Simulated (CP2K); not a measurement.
# Core excitations of benzaldehyde, part 2 of 3

Wanted: line positions and strengths at the C K edge of benzaldehyde.

CP2K 2026.2; core excitations of benzaldehyde by linear-response TDDFT with core-valence separation.

So far. Step 2 (Geometry): The optimisation converged. Bond lengths (Å): O1–C2 1.227, C2–C3 1.480, C3–C4 1.404, C3–C8 1.406, C4–C5 1.396, C5–C6 1.399, C6–C7 1.402, C7–C8 1.392, C–H 1.090 to 1.119.

## (4) GW2X correction, C K edge

Level of this step: core excitations by linear-response TDDFT with core-valence separation, all-electron GAPW, PBEh(45%), GW2X correction of the core level (CP2K).

Changed: GW2X switched on. The orbitals of the earlier run with this functional and basis are copied in, so most of the SCF is skipped.

run.inp reads:

```
&GLOBAL
  PROJECT mol
  RUN_TYPE ENERGY
  PRINT_LEVEL LOW
  PREFERRED_DIAG_LIBRARY SCALAPACK
&END GLOBAL
&FORCE_EVAL
  &DFT
    BASIS_SET_FILE_NAME EMSL_BASIS_SETS
    POTENTIAL_FILE_NAME POTENTIAL
    AUTO_BASIS RI_XAS MEDIUM
    CHARGE 0
    &MGRID
      CUTOFF 300
      REL_CUTOFF 50
      NGRIDS 5
    &END MGRID
    &QS
      METHOD GAPW
    &END QS
    &POISSON
      PERIODIC NONE
      PSOLVER WAVELET
    &END POISSON
    &SCF
      SCF_GUESS RESTART
      EPS_SCF 1.0E-07
      MAX_SCF 60
    &END SCF
    &XC
      &XC_FUNCTIONAL
        &HYB_GGA_XC_PBEH
          _BETA 0.45
        &END HYB_GGA_XC_PBEH
      &END XC_FUNCTIONAL
      &HF
        FRACTION 0.45
        &MEMORY
          MAX_MEMORY 6000
        &END MEMORY
      &END HF
    &END XC
    &XAS_TDP
      &DONOR_STATES
        DEFINE_EXCITED BY_INDEX
        ATOM_LIST 2 3 4 5 6
        STATE_TYPES 1s 1s 1s 1s 1s
        N_SEARCH 8
        LOCALIZE
      &END DONOR_STATES
      TAMM_DANCOFF T
      N_EXCITED 30
      GRID C 150 200
      &KERNEL
        RI_REGION 3
        &XC_FUNCTIONAL
          &HYB_GGA_XC_PBEH
            _BETA 0.45
          &END HYB_GGA_XC_PBEH
        &END XC_FUNCTIONAL
        &EXACT_EXCHANGE
          FRACTION 0.45
        &END EXACT_EXCHANGE
      &END KERNEL
      &GW2X
      &END GW2X
    &END XAS_TDP
    &LOCALIZE
    &END LOCALIZE
  &END DFT
  &SUBSYS
    &CELL
      ABC 14 14 14
      PERIODIC NONE
    &END CELL
    &TOPOLOGY
      &CENTER_COORDINATES
      &END CENTER_COORDINATES
    &END TOPOLOGY
    &COORD
      O     2.874005   -1.455282   -0.131033
      C     2.312614   -0.371203   -0.254564
      C     0.858758   -0.145451   -0.093613
      C     0.334853    1.147680   -0.252291
      C    -1.034973    1.372187   -0.101035
      C    -1.884339    0.304727    0.208487
      C    -1.365931   -0.988880    0.366024
      C    -0.000673   -1.214020    0.215740
      H     2.901109    0.546341   -0.507232
      H     1.006247    1.974121   -0.493758
      H    -1.442974    2.375427   -0.222868
      H    -2.954102    0.478691    0.326812
      H    -2.033924   -1.815790    0.606366
      H     0.429329   -2.208547    0.332965
    &END COORD
    &KIND O
      BASIS_SET aug-cc-pVDZ
      POTENTIAL ALL
    &END KIND
    &KIND C
      BASIS_SET aug-cc-pVDZ
      POTENTIAL ALL
    &END KIND
    &KIND H
      BASIS_SET aug-cc-pVDZ
      POTENTIAL ALL
    &END KIND
  &END SUBSYS
&END FORCE_EVAL
```

On the command line:

```sh
OMP_NUM_THREADS=4 cp2k.psmp -i run.inp -o run.out
```

Numbers of over 12 decimals in the logs are rounded to 6 here.

Output:

```text
 [... SCF ...]
 Total energy:                                              -345.236218
 [...]
  # Start of calculations for donor state of type 1s for atom   4 of kind C
    The following localized MO(s) have been associated with the donor state(s)
    based on the overlap with the components of a minimal STO basis:
                                             Spin   MO index     overlap(sum)
                                                1          3          0.97063
    The next best overlap for spin 1 is 0.00000 for MO with index    1
    Mulliken population analysis retricted to the associated MO(s) yields:
                                                  Spin  MO index     charge
                                                     1         3      0.968
    - GW2X correction for donor MO with spin  1 and MO index    3:
                             iteration                convergence (eV)
                                     1                       11.023984
                                     2                        2.261508
                                     3                        0.035339
                                     4                        0.000008
      Final GW2X shift for this donor MO (eV):   5.784547
    Calculations done:
    First singlet XAS excitation energy (eV):                286.804824
    Ionization potentials for XPS (GW2X):                    292.554465
  # Start of calculations for donor state of type 1s for atom   5 of kind C
    The following localized MO(s) have been associated with the donor state(s)
    based on the overlap with the components of a minimal STO basis:
                                             Spin   MO index     overlap(sum)
                                                1          6          0.97632
    The next best overlap for spin 1 is 0.00000 for MO with index    1
    Mulliken population analysis retricted to the associated MO(s) yields:
                                                  Spin  MO index     charge
                                                     1         6      0.975
    - GW2X correction for donor MO with spin  1 and MO index    6:
                             iteration                convergence (eV)
[...]
Final GW2X shift for this donor MO (eV):   5.786935
    Calculations done:
    First singlet XAS excitation energy (eV):                287.212214
    Ionization potentials for XPS (GW2X):                    292.379935
  # Computing the RI 3-center Exchange integrals for batch    2(/   3) of 1 atoms of kind: C
  # Start of calculations for donor state of type 1s for atom   6 of kind C
    The following localized MO(s) have been associated with the donor state(s)
    based on the overlap with the components of a minimal STO basis:
                                             Spin   MO index     overlap(sum)
[...]
The next best overlap for spin 1 is 0.00000 for MO with index    1
    Mulliken population analysis retricted to the associated MO(s) yields:
                                                  Spin  MO index     charge
[...]
- GW2X correction for donor MO with spin  1 and MO index    4:
                             iteration                convergence (eV)
[...]
Final GW2X shift for this donor MO (eV):   5.731000
    Calculations done:
    First singlet XAS excitation energy (eV):                286.722999
    Ionization potentials for XPS (GW2X):                    292.451789
  # Computing the RI 3-center Exchange integrals for batch    3(/   3) of 2 atoms of kind: C
  # Start of calculations for donor state of type 1s for atom   2 of kind C
    The following localized MO(s) have been associated with the donor state(s)
    based on the overlap with the components of a minimal STO basis:
                                             Spin   MO index     overlap(sum)
[...]
The next best overlap for spin 1 is 0.00000 for MO with index    1
    Mulliken population analysis retricted to the associated MO(s) yields:
                                                  Spin  MO index     charge
[...]
- GW2X correction for donor MO with spin  1 and MO index    2:
                             iteration                convergence (eV)
[...]
Final GW2X shift for this donor MO (eV):   6.652494
    Calculations done:
    First singlet XAS excitation energy (eV):                288.138332
    Ionization potentials for XPS (GW2X):                    295.250711
  # Start of calculations for donor state of type 1s for atom   3 of kind C
    The following localized MO(s) have been associated with the donor state(s)
    based on the overlap with the components of a minimal STO basis:
                                             Spin   MO index     overlap(sum)
                                                1          5          0.97777
    The next best overlap for spin 1 is 0.00000 for MO with index    1
    Mulliken population analysis retricted to the associated MO(s) yields:
                                                  Spin  MO index     charge
                                                     1         5      0.976
    - GW2X correction for donor MO with spin  1 and MO index    5:
                             iteration                convergence (eV)
[...]
3                        0.031290
                                     4                        0.000006
      Final GW2X shift for this donor MO (eV):   5.508620
    Calculations done:
    First singlet XAS excitation energy (eV):                286.666730
    Ionization potentials for XPS (GW2X):                    292.159317
  !===========================================================================!
  !     End of TDDFPT driven X-rays absorption spectroscopy calculations      !
  !===========================================================================!
 ENERGY| Total FORCE_EVAL ( QS ) energy [hartree]           -343.452427
```

Wall time 33 s (4 threads of Arm Neoverse V2, shared host); peak memory 3.5 GiB.

The closing ENERGY line (-343.452 Ha) differs from the SCF total energy (-345.236 Ha); it is printed after the GW2X step and isn't used here.

Against PBEh(45%) in aug-cc-pVDZ, the leading lines move by +6.65 eV (C2, to 288.14), +5.51 eV (C3, to 286.67), +5.79 eV (C4, to 286.81), +5.78 eV (C5, to 287.21) and +5.73 eV (C6, to 286.72).

```tsv
atom	GW2X shift (eV)	core ionisation energy (eV)	leading line (eV)	term value (eV)
C2	6.65	295.25	288.14	7.11
C3	5.51	292.16	286.67	5.49
C4	5.78	292.55	286.81	5.74
C5	5.79	292.38	287.21	5.17
C6	5.73	292.45	286.72	5.73
```

## (5) Another functional, C K edge

Changed: functional from PBEh(45%) to PBEh(60%).

run.inp reads:

```
&GLOBAL
  PROJECT mol
  RUN_TYPE ENERGY
  PRINT_LEVEL LOW
  PREFERRED_DIAG_LIBRARY SCALAPACK
&END GLOBAL
&FORCE_EVAL
  &DFT
    BASIS_SET_FILE_NAME EMSL_BASIS_SETS
    POTENTIAL_FILE_NAME POTENTIAL
    AUTO_BASIS RI_XAS MEDIUM
    CHARGE 0
    &MGRID
      CUTOFF 300
      REL_CUTOFF 50
      NGRIDS 5
    &END MGRID
    &QS
      METHOD GAPW
    &END QS
    &POISSON
      PERIODIC NONE
      PSOLVER WAVELET
    &END POISSON
    &SCF
      SCF_GUESS ATOMIC
      EPS_SCF 1.0E-07
      MAX_SCF 60
    &END SCF
    &XC
      &XC_FUNCTIONAL
        &HYB_GGA_XC_PBEH
          _BETA 0.60
        &END HYB_GGA_XC_PBEH
      &END XC_FUNCTIONAL
      &HF
        FRACTION 0.6
        &MEMORY
          MAX_MEMORY 6000
        &END MEMORY
      &END HF
    &END XC
    &XAS_TDP
      &DONOR_STATES
        DEFINE_EXCITED BY_INDEX
        ATOM_LIST 2 3 4 5 6
        STATE_TYPES 1s 1s 1s 1s 1s
        N_SEARCH 8
        LOCALIZE
      &END DONOR_STATES
      TAMM_DANCOFF T
      N_EXCITED 30
      GRID C 150 200
      &KERNEL
        RI_REGION 3
        &XC_FUNCTIONAL
          &HYB_GGA_XC_PBEH
            _BETA 0.60
          &END HYB_GGA_XC_PBEH
        &END XC_FUNCTIONAL
        &EXACT_EXCHANGE
          FRACTION 0.6
        &END EXACT_EXCHANGE
      &END KERNEL
    &END XAS_TDP
    &LOCALIZE
    &END LOCALIZE
  &END DFT
  &SUBSYS
    &CELL
      ABC 14 14 14
      PERIODIC NONE
    &END CELL
    &TOPOLOGY
      &CENTER_COORDINATES
      &END CENTER_COORDINATES
    &END TOPOLOGY
    &COORD
      O     2.874005   -1.455282   -0.131033
      C     2.312614   -0.371203   -0.254564
      C     0.858758   -0.145451   -0.093613
      C     0.334853    1.147680   -0.252291
      C    -1.034973    1.372187   -0.101035
      C    -1.884339    0.304727    0.208487
      C    -1.365931   -0.988880    0.366024
      C    -0.000673   -1.214020    0.215740
      H     2.901109    0.546341   -0.507232
      H     1.006247    1.974121   -0.493758
      H    -1.442974    2.375427   -0.222868
      H    -2.954102    0.478691    0.326812
      H    -2.033924   -1.815790    0.606366
      H     0.429329   -2.208547    0.332965
    &END COORD
    &KIND O
      BASIS_SET aug-cc-pVDZ
      POTENTIAL ALL
    &END KIND
    &KIND C
      BASIS_SET aug-cc-pVDZ
      POTENTIAL ALL
    &END KIND
    &KIND H
      BASIS_SET aug-cc-pVDZ
      POTENTIAL ALL
    &END KIND
  &END SUBSYS
&END FORCE_EVAL
```

Output:

```text
 [... SCF ...]
 Total energy:                                              -345.258008
 [...]
  # Start of calculations for donor state of type 1s for atom   4 of kind C
    The following localized MO(s) have been associated with the donor state(s)
    based on the overlap with the components of a minimal STO basis:
                                             Spin   MO index     overlap(sum)
                                                1          3          0.97532
[...]
Mulliken population analysis retricted to the associated MO(s) yields:
                                                  Spin  MO index     charge
                                                     1         5      0.980
    Calculations done:
    First singlet XAS excitation energy (eV):                285.460298
  !===========================================================================!
  !     End of TDDFPT driven X-rays absorption spectroscopy calculations      !
  !===========================================================================!
 ENERGY| Total FORCE_EVAL ( QS ) energy [hartree]           -345.258008
```

Elapsed: 79 s, on 4 threads; peak memory 3.4 GiB.

Against PBEh(45%) in aug-cc-pVDZ, the leading lines move by +3.74 eV (C2, to 285.23), +4.30 eV (C3, to 285.46), +4.08 eV (C4, to 285.10), +4.07 eV (C5, to 285.50) and +4.07 eV (C6, to 285.06); the strength of C2's goes from 0.0616 to 0.0722. The next line of C2 over the strength cut lies 6.09 eV higher, against 5.14.

## (6) Another basis, C K edge

Changed: basis from aug-cc-pVDZ to 6-31G*.

run.inp reads:

```
&GLOBAL
  PROJECT mol
  RUN_TYPE ENERGY
  PRINT_LEVEL LOW
  PREFERRED_DIAG_LIBRARY SCALAPACK
&END GLOBAL
&FORCE_EVAL
  &DFT
    BASIS_SET_FILE_NAME EMSL_BASIS_SETS
    POTENTIAL_FILE_NAME POTENTIAL
    AUTO_BASIS RI_XAS MEDIUM
    CHARGE 0
    &MGRID
      CUTOFF 300
      REL_CUTOFF 50
      NGRIDS 5
    &END MGRID
    &QS
      METHOD GAPW
    &END QS
    &POISSON
      PERIODIC NONE
      PSOLVER WAVELET
    &END POISSON
    &SCF
      SCF_GUESS ATOMIC
      EPS_SCF 1.0E-07
      MAX_SCF 60
    &END SCF
    &XC
      &XC_FUNCTIONAL
        &HYB_GGA_XC_PBEH
          _BETA 0.45
        &END HYB_GGA_XC_PBEH
      &END XC_FUNCTIONAL
      &HF
        FRACTION 0.45
        &MEMORY
          MAX_MEMORY 6000
        &END MEMORY
      &END HF
    &END XC
    &XAS_TDP
      &DONOR_STATES
        DEFINE_EXCITED BY_INDEX
        ATOM_LIST 2 3 4 5 6
        STATE_TYPES 1s 1s 1s 1s 1s
        N_SEARCH 8
        LOCALIZE
      &END DONOR_STATES
      TAMM_DANCOFF T
      N_EXCITED 30
      GRID C 150 200
      &KERNEL
        RI_REGION 3
        &XC_FUNCTIONAL
          &HYB_GGA_XC_PBEH
            _BETA 0.45
          &END HYB_GGA_XC_PBEH
        &END XC_FUNCTIONAL
        &EXACT_EXCHANGE
          FRACTION 0.45
        &END EXACT_EXCHANGE
      &END KERNEL
    &END XAS_TDP
    &LOCALIZE
    &END LOCALIZE
  &END DFT
  &SUBSYS
    &CELL
      ABC 14 14 14
      PERIODIC NONE
    &END CELL
    &TOPOLOGY
      &CENTER_COORDINATES
      &END CENTER_COORDINATES
    &END TOPOLOGY
    &COORD
      O     2.874005   -1.455282   -0.131033
      C     2.312614   -0.371203   -0.254564
      C     0.858758   -0.145451   -0.093613
      C     0.334853    1.147680   -0.252291
      C    -1.034973    1.372187   -0.101035
      C    -1.884339    0.304727    0.208487
      C    -1.365931   -0.988880    0.366024
      C    -0.000673   -1.214020    0.215740
      H     2.901109    0.546341   -0.507232
      H     1.006247    1.974121   -0.493758
      H    -1.442974    2.375427   -0.222868
      H    -2.954102    0.478691    0.326812
      H    -2.033924   -1.815790    0.606366
      H     0.429329   -2.208547    0.332965
    &END COORD
    &KIND O
      BASIS_SET 6-31G*
      POTENTIAL ALL
    &END KIND
    &KIND C
      BASIS_SET 6-31G*
      POTENTIAL ALL
    &END KIND
    &KIND H
      BASIS_SET 6-31G*
      POTENTIAL ALL
    &END KIND
  &END SUBSYS
&END FORCE_EVAL
```

Output:

```text
 [... SCF ...]
 Total energy:                                              -345.187932
 [...]
  # Start of calculations for donor state of type 1s for atom   4 of kind C
    The following localized MO(s) have been associated with the donor state(s)
    based on the overlap with the components of a minimal STO basis:
                                             Spin   MO index     overlap(sum)
                                                1          3          0.99720
[...]
Mulliken population analysis retricted to the associated MO(s) yields:
                                                  Spin  MO index     charge
                                                     1         5      0.998
    Calculations done:
    First singlet XAS excitation energy (eV):                281.179810
  !===========================================================================!
  !     End of TDDFPT driven X-rays absorption spectroscopy calculations      !
  !===========================================================================!
 ENERGY| Total FORCE_EVAL ( QS ) energy [hartree]           -345.187932
```

Wall time 35 s (4 threads); peak memory 1.8 GiB; 78 s of CPU time.

Against PBEh(45%) in aug-cc-pVDZ, the leading lines move by +0.02 eV (C2, to 281.51), +0.02 eV (C3, to 281.18), +0.08 eV (C4, to 281.10), +0.06 eV (C5, to 281.49) and +0.05 eV (C6, to 281.04).

```tsv
atom	energy (eV)	states	strength, one atom
C2 (bonded to C, O and H)	281.51	1	0.0611
	286.62	1	0.0027
	286.78	1	0.0083
	287.87	1	0.0372
C3 (bonded to 3 C)	281.18	1	0.0299
	284.24	1	0.0247
	287.11	1	0.0087
	287.55	1	0.0076
C4 (bonded to 2 C and H)	281.10	1	0.0501
	283.19	1	0.0031
	285.88	1	0.0285
	288.04	1	0.0042
C5 (bonded to 2 C and H)	281.49	1	0.0492
	282.68	1	0.0019
	285.67	1	0.0259
	285.84	1	0.0040
C6 (bonded to 2 C and H)	281.04	1	0.0495
	285.72	1	0.0078
	285.78	1	0.0263
	288.38	1	0.0041
```

[end of part 2 of 3]

[Banner, clock and machine lines of the logs are left out without a mark of their own.]

[Logs are printed without paths, hosts, clocks, repeated set-up lines and the standing remarks that a program may print on its own settings, such as how far it seeks lower states.]

[Hosts, paths, dates, database ids (printed as entryN), source tags and the programs' standing remarks are cut or masked in the printed files.]
